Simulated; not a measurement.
# AgSnW in the AlB2 type: electron–phonon coupling and resistivity, part 2 of 4

Aim: how strongly do electrons couple to phonons in AgSnW in the AlB2 type, and what resistivity does that give?

DFT PBE, scalar-relativistic, plane waves, PAW; PAW set soft_1.

So far. Step 2 (Rough relaxation): The largest force is now zero by symmetry and the largest stress component 0.083 GPa. Step 3 (Relaxing cell and atoms): The largest force is now zero by symmetry and the largest stress component 1.0e-3 GPa. The relaxed cell has a = 4.717, c = 2.857 Å (conventional setting).

The structure was built from a prototype and need not be the compound's stable phase.

**4. Relaxing tightly for phonons**

No force is left; the cell is relaxed once more with another smearing and tight thresholds.

File input.yaml:

```yaml
crystal:
  lattice:
    - [4.717201119, 3.3721e-06, 0.0]
    - [-2.3586034799, 4.0852143177, 0.0]
    - [0.0, 0.0, 2.857377483]
  atoms:
    - { symbol: W, position: [0.0, 0.0, 0.0] }
    - { symbol: Sn, position: [0.3333333333, 0.6666666667, 0.5] }
    - { symbol: Ag, position: [0.6666666667, 0.3333333333, 0.5] }
kpoints:
  mp_grid: { grid: [6, 6, 10] }
hamiltonian:
  xc: pbe
  pseudopotentials: { kind: paw, paw: { folder: soft_1 } }
scf:
  occupations: { method: methfessel_paxton, width: 0.2 }
output:
  forces: true
  stress: true
  eigenvalues: true
relax:
  adjacent_minimum: "off"
  f_tol: 0.001
  max_steps: 60
  cell: { stress_tol: 0.01 }
```

Command:

```sh
$ dft run input.yaml --threads 4 --pin off --max-ram 12288MiB --backend cpu --events-out ev --progress --plain --runs-dir out
```

Numbers of over 12 decimals in the logs are rounded to 6 here.

What it wrote:

```text
[the first part of the log is left out]
  E_vxc        = -512.042888  (∫ρ·V_xc dr)
  E_paw        = -16902.628310  (= ΣΔE_a)
  E_vpaw       = -985.279341  (= ΣTr[D̂ρ^β])
  E_aug_tail   = 0.000813  (compensation charges beyond the density's cutoff)
  E_ewald      = -5853.212565
  E_smearing   = 0.002579  (= −TS)
  E_closure    = 0.000000  (closes the sum)
  Σ components = -23998.688000   (vs F -23998.688000, Δ=0.00e0)
[...]
--- Stress (GPa, compression-positive) ---
        0.000012       0.000000       0.000000
        0.000000       0.000012       0.000000
        0.000000       0.000000       0.000097
  P = ⅓ Tr σ = 0.0000 GPa (0.000 kbar)
--- Band table (eV; the first three rows and the last of 42) ---
[...]
--- Relaxed structure (5 steps of the walk, 5 accepted, 1 SCFs on fresh bases) ---
[...]
cell:  # Å, volume = 55.0682 Å³
    - [4.720258, 3.3743292988624987e-6, 0.0]
    - [-2.360132, 4.087862, 0.0]
    - [0.0, 0.0, 2.853901]
  atoms:
    - { symbol: W, position: [0, 0, 0.0] }
    - { symbol: Sn, position: [0.333333, 0.666667, 0.500000] }
    - { symbol: Ag, position: [0.666667, 0.333333, 0.500000] }
```

Wall time 11 s (4 threads of Arm Neoverse V1, shared host); peak memory 0.45 GiB.

The steps of the relaxation:

```
step  energy less that of the first step (eV)  largest force component (eV/Å)  pressure (GPa)  volume (Å³)
   1                                   0.0000                          0.0000           -0.01        55.06
   2                                   0.0000                          0.0000            0.11        55.04
   3                                  -0.0001                          0.0000           -0.05        55.09
   4                                  -0.0001                          0.0000            0.04        55.05
   5                                  -0.0001                          0.0000            0.00        55.07
   6                                  -0.0001                          0.0000            0.00        55.07
```

The log counts 1 steps on a newly chosen plane-wave basis, not all of them marked here; energy and pressure can jump at such steps.

```
conventional cell, symmetrised  before  after  change
                         a (Å)   4.717  4.720  +0.1 %
                         b (Å)   4.717  4.720  +0.1 %
                         c (Å)   2.857  2.854  -0.1 %
              volume (Å³/atom)   18.35  18.36  +0.0 %
```

The relaxed structure:

```xyz
3
Lattice="4.7203 0.0000 0.0000 -2.3601 4.0879 0.0000 0.0000 0.0000 2.8539" Properties=species:S:1:pos:R:3 pbc="T T T"
W     0.0000    0.0000    0.0000
Sn    0.0000    2.7252    1.4270
Ag    2.3601    1.3626    1.4270
```

Numbers from this step:

```
pressure        : 4.04e-5 GPa
volume per atom : 18.36 Å³/atom
```

The largest force is now zero by symmetry and the largest stress component 9.7e-5 GPa, small enough for phonons.

**5. Phonons by linear response: q 2×2×2, k 4×4×6**

Couplings are defined for a stable lattice alone, so phonons come first.

File input.yaml:

```yaml
crystal:
  lattice:
    - [4.720258458, 3.3743e-06, 0.0]
    - [-2.3601321512, 4.0878620499, 0.0]
    - [0.0, 0.0, 2.8539006638]
  atoms:
    - { symbol: W, position: [0.0, 0.0, 0.0] }
    - { symbol: Sn, position: [0.3333333333, 0.6666666667, 0.5] }
    - { symbol: Ag, position: [0.6666666667, 0.3333333333, 0.5] }
kpoints:
  mp_grid: { grid: [4, 4, 6] }
hamiltonian:
  xc: pbe
  pseudopotentials: { kind: paw, paw: { folder: soft_1 } }
scf:
  occupations: { method: methfessel_paxton, width: 0.2 }
output:
  eigenvalues: true
phonons:
  method: dfpt
  qmesh: [2, 2, 2]
  temperatures: { t_max: 1000, t_step: 50 }
  qpath:
    path:
      - [[0.0, 0.0, 0.0], [0.5, 0.0, 0.0], [0.33333333, 0.33333333, 0.0], [0.0, 0.0, 0.0], [0.0, 0.0, 0.5], [0.5, 0.0, 0.5], [0.33333333, 0.33333333, 0.5], [0.0, 0.0, 0.5]]
      - [[0.5, 0.0, 0.5], [0.5, 0.0, 0.0]]
      - [[0.33333333, 0.33333333, 0.5], [0.33333333, 0.33333333, 0.0]]
    npoints: 10
```

What it wrote:

```text
[...]
Crystal: 3 atoms, lattice volume = 55.068 Å³
Basis set: ecut = 420 eV, 1095 PW (Γ), exchange–correlation on 64×64×40 points (8 copies of the dense FFT grid, shifted against one another)
Bands: 29, of which v1, the nominal top of the filled ones, is band 24 counted from 1 (23 counted from 0)
Symmetry: 12 space group operations
k-points: 16 of 96 (time reversal used)
[...]
SCF iter   1: F=—  HF=-23999.273640 eV  |F-HF|=—  |Δ(HF+E_count)|=         —  Δρ=5.61e-2  dr2=2.27e0  ethr=3.10e-3  ⟨swp⟩=5.1  Hψ=1688  notcnv=0
[...]
SCF iter  10: F=-23998.668099 eV  HF=-23998.668099 eV  |F-HF|=3.64e-12  |Δ(HF+E_count)|=  1.82e-11  S|Δr|=    0.00e0  Δρ=1.51e-7  dr2=8.00e-12  ethr=1.00e-12  ⟨swp⟩=7.1  Hψ=2511  notcnv=0
SCF 1 converged in 10 iterations: F = -23998.668099 eV  dr2 = 8.00e-12
[...]
phonons: the bands overlap, so this run is a metal and interpolates without the dipole-dipole term. If the crystal is really an insulator or semiconductor, its LO-TO splitting is missing
NSCF: frozen V_eff on 16 k-points
[...]
DFPT response loops at q = (0, 0, 0) (fractional): preconditioner auto → Kerker (q_TF=auto, 2.657 Å⁻¹) (partly filled bands, converged f_vac=0.000); β = 1.00, the filter's whole step (`scf.mixing.beta` (0.50) is not read by the response loops under this deck's `scf.mixing.preconditioner`; to damp them name `kerker` or `kerker_dos`, under which they read `scf.mixing.beta`, and type it under 1.00, their step now; both keys bind the ground state too); Broyden in place of MSR1
[...]
SCF converged after 10 iterations
Stability not checked: this state was not tested for a lower state beside it, because cold or Methfessel-Paxton smearing, or corrected tetrahedra, fill the levels in a way that the test cannot read (fill_not_monotonic; see scf.lower_state_search)
Free energy (F): -23998.668099 eV
[...]
Internal energy: -23998.671301 eV  (E = F + TS)
E sigma→0 (E₀):  -23998.668900 eV
Entropy (-TS):   0.003202 eV (1.067 meV/atom)
Fermi energy:    17.662737 eV
[...]
--- Band table (eV; the first three rows and the last of 16) ---
  k-point 0: bands = [... 20 lower, 14.5516, 14.5516, 17.4578, 19.5483, 19.5483, 19.7044, 19.7044, 22.5165, ... 1 higher]
  k-point 1: bands = [... 20 lower, 15.2334, 15.2936, 17.7351, 17.7888, 17.7888, 21.1410, 21.4972, 21.4972, ... 1 higher]
  k-point 2: bands = [... 20 lower, 16.4895, 16.4895, 16.6426, 16.6426, 18.5431, 19.8295, 21.3134, 21.3134, ... 1 higher]
  k-point 15: bands = [... 20 lower, 15.1198, 15.9715, 16.2284, 17.9276, 18.9906, 18.9924, 20.2375, 21.3543, ... 1 higher]
--- Phonons (Γ-DFPT): 6 representative perturbations + reference (Σ response iterations 18) ---
  ASR residual: 1.320e-4 → 0.000e0 eV/Å²; symmetrization residual: 2.332e-5 eV/Å²
  ASR residual per site (eV/Å²): 2.94e-5 1.32e-4 5.66e-5
  Γ frequencies (cm⁻¹): 0.00 0.00 0.00 41.51 89.45 106.07 106.07 177.72 177.72
--- Phonons (arbitrary-q DFPT): 4 irreducible q on the 2×2×2 mesh ---
  q = [0.0000, 0.0000, 0.0000] (star 1, of the zone-centre solve; hermiticity 5.72e-6, symmetrization 2.89e-7): -0.00 -0.00 0.00 41.51 89.45 106.07 106.07 177.72 177.72
  q = [0.0000, 0.0000, -0.5000] (star 1, 6 solved perturbations in 168 linear systems a pass and spin channel, the states on 40 of 96 k-point pairs; hermiticity 2.04e-6, symmetrization 3.26e-7): -49.52 66.37 66.37 114.32 114.32 151.67 166.96 166.96 211.98
[...]
sum rule: each row above includes the acoustic sum rule's correction from the zone centre's row sums; it moved no ω² by more than (0.55 cm⁻¹)²
  mesh force constants: q→R imaginary residual 1.83e-17; ASR residual 1.320e-4 → 0.000e0 eV/Å²; symmetrization residual 5.329e-15 eV/Å²
  interpolated dispersion: 93 rows × 9 modes
  density of states and harmonic sums: on the 16×16×22 q-mesh, interpolated from the force constants of a 2×2×2 supercell (no non-analytic term)
  largest difference from the sums on the solved wave vectors: F 5.85e-2 eV, S 9.34e-5 and C_V 3.50e-5 eV/K
  zero-point energy: 0.056589 eV/cell   skipped modes (ω ≤ 0): 174, of them read as no rigid motion or as one in doubt: 171 (4.688e-1 modes/cell left out, lowest -59.95 cm⁻¹)   left out of the sums: 5.21e-2 of the cell's modes: C_V's classical limit lies that fraction below 3 k_B per atom; for a crystal, a wire or a layer, F and S can be off by more, and a phonons.interpolated_qmesh denser along its periods is the remedy for the sampling
```

Elapsed: 51 s, on 4 threads; peak memory 0.57 GiB; 3.2 min of CPU time.

Reading the cycles: dr2 is the Hartree energy of the density residual (eV), the measure of convergence; HF is the Harris–Foulkes estimate of the energy, which meets the free energy F at convergence.

This step gave:

```
share of imaginary modes in the plain interpolation between solved wavevectors : 0.0526
highest frequency, solved or plainly interpolated                              : 212 cm⁻¹
```

Solved on the 2×2×2 mesh alone; all other wavevectors are interpolated. Phonon branches along the path, in cm⁻¹:

```
    point  branch 1  branch 2  branch 3  branch 4  branch 5  branch 6  branch 7  branch 8  branch 9
        Γ         0         0         0        42        89       106       106       178       178
  halfway        24        30        45        76        85        91        98       174       184
        M        32        42        63        71        75        82       122       164       190
  halfway        36        48        63        65        74        79       132       160       189
        K        40        55        58        64        71        75       147       151       189
  halfway        28        33        46        80        84        87       101       173       185
        Γ         0         0         0        42        89       106       106       178       178
  halfway        21        50        50       109       109       116       154       172       172
        A       -50        66        66       114       114       152       167       167       212
  halfway       -60        57        81        90        93       152       162       172       211
        L       -54        17        46        57       104       152       159       176       210
  halfway       -52         6        43        47       112       148       152       181       210
        H       -51       -12        29        41       128       131       152       185       210
  halfway       -60        53        72        82        99       152       158       175       210
        A       -50        66        66       114       114       152       167       167       212
jump to L       -54        17        46        57       104       152       159       176       210
  halfway        28        45        58        64       112       117       153       161       183
        M        32        42        63        71        75        82       122       164       190
jump to H       -51       -12        29        41       128       131       152       185       210
  halfway        26        36        53        57       117       136       141       154       187
        K        40        55        58        64        71        75       147       151       189
```

The phonon branches as a text plot (rows in cm⁻¹):

```
    206 |                      *******************       *
    195 |     **              *                   *     * *
    184 |*****  ********               *****       ***** ********
    172 |*****      *******************     ********
    161 |     *** **              *****      *** ********
    150 |        *          *  ******************** *    ** *****
    138 |        **           *          ***              *****
    127 |     ***  *         *           **        * *  **** *
    116 |    *             *******      *  *    *   ****    *
    104 |****       *********     *  ***    **** *** **      **
     93 |***          ******       **         *       **      *
     82 |  ******  ***            ***        ***       **      *
     70 |     ******      *     **  *       **  *    ****     ***
     59 |  * *******  *      ***  *****     * ** ********   *** *
     48 | *** ********   *  *        ****  ***   ******** *** ***
     36 |** ************* **         *   **             *** **
     25 | ***        **  ** *            * *     ** *      **
     14 |***          ** *            **                  *
      2 |*              *
     -9 |                               ***              *
    -20 |                    *                     *
    -32 |                     *                            *
    -43 |                      *                  *       *
    -54 |                       ******************       *
         Γ    M   K     Γ       A     L  H     A|L     M|H      K
```

Lowest modes at the softest wavevector of the mesh. The modes at q = (0.500, 0.000, 0.500) (shares of kinetic energy by element, %) (negative means imaginary):

```
mode  frequency (cm⁻¹)  W %  Sn %  Ag %
   1             -53.6   91     2     7
   2              17.0   98     2     0
   3              46.0    0    51    49
   4              56.9  100     0     0
   5             103.5    1    48    51
   6             152.3    0     0   100
```

Displacements in mode 1 (-53.6 cm⁻¹), the largest set to 1, in the home cell:
```
W1  0.00 0.00 1.00
Sn2 0.15 0.08 0.00
Ag3 0.32 0.18 0.00
```

Displacements in mode 6 (152.3 cm⁻¹), the largest set to 1, in the home cell:
```
W1  -0.01 -0.01  0.00
Sn2  0.00  0.00  0.01
Ag3  0.00  0.00 -1.00
```

Among the solved wavevectors the lowest mode, translations apart, is -53.6 cm⁻¹, imaginary.

[end of part 2 of 4]

[Logs are printed without paths, hosts, clocks, repeated set-up lines and the standing remarks that a program may print on its own settings, such as how far it seeks lower states.]

[Hosts, paths, dates, database ids (printed as entryN), source tags and the programs' standing remarks are cut or masked in the printed files.]
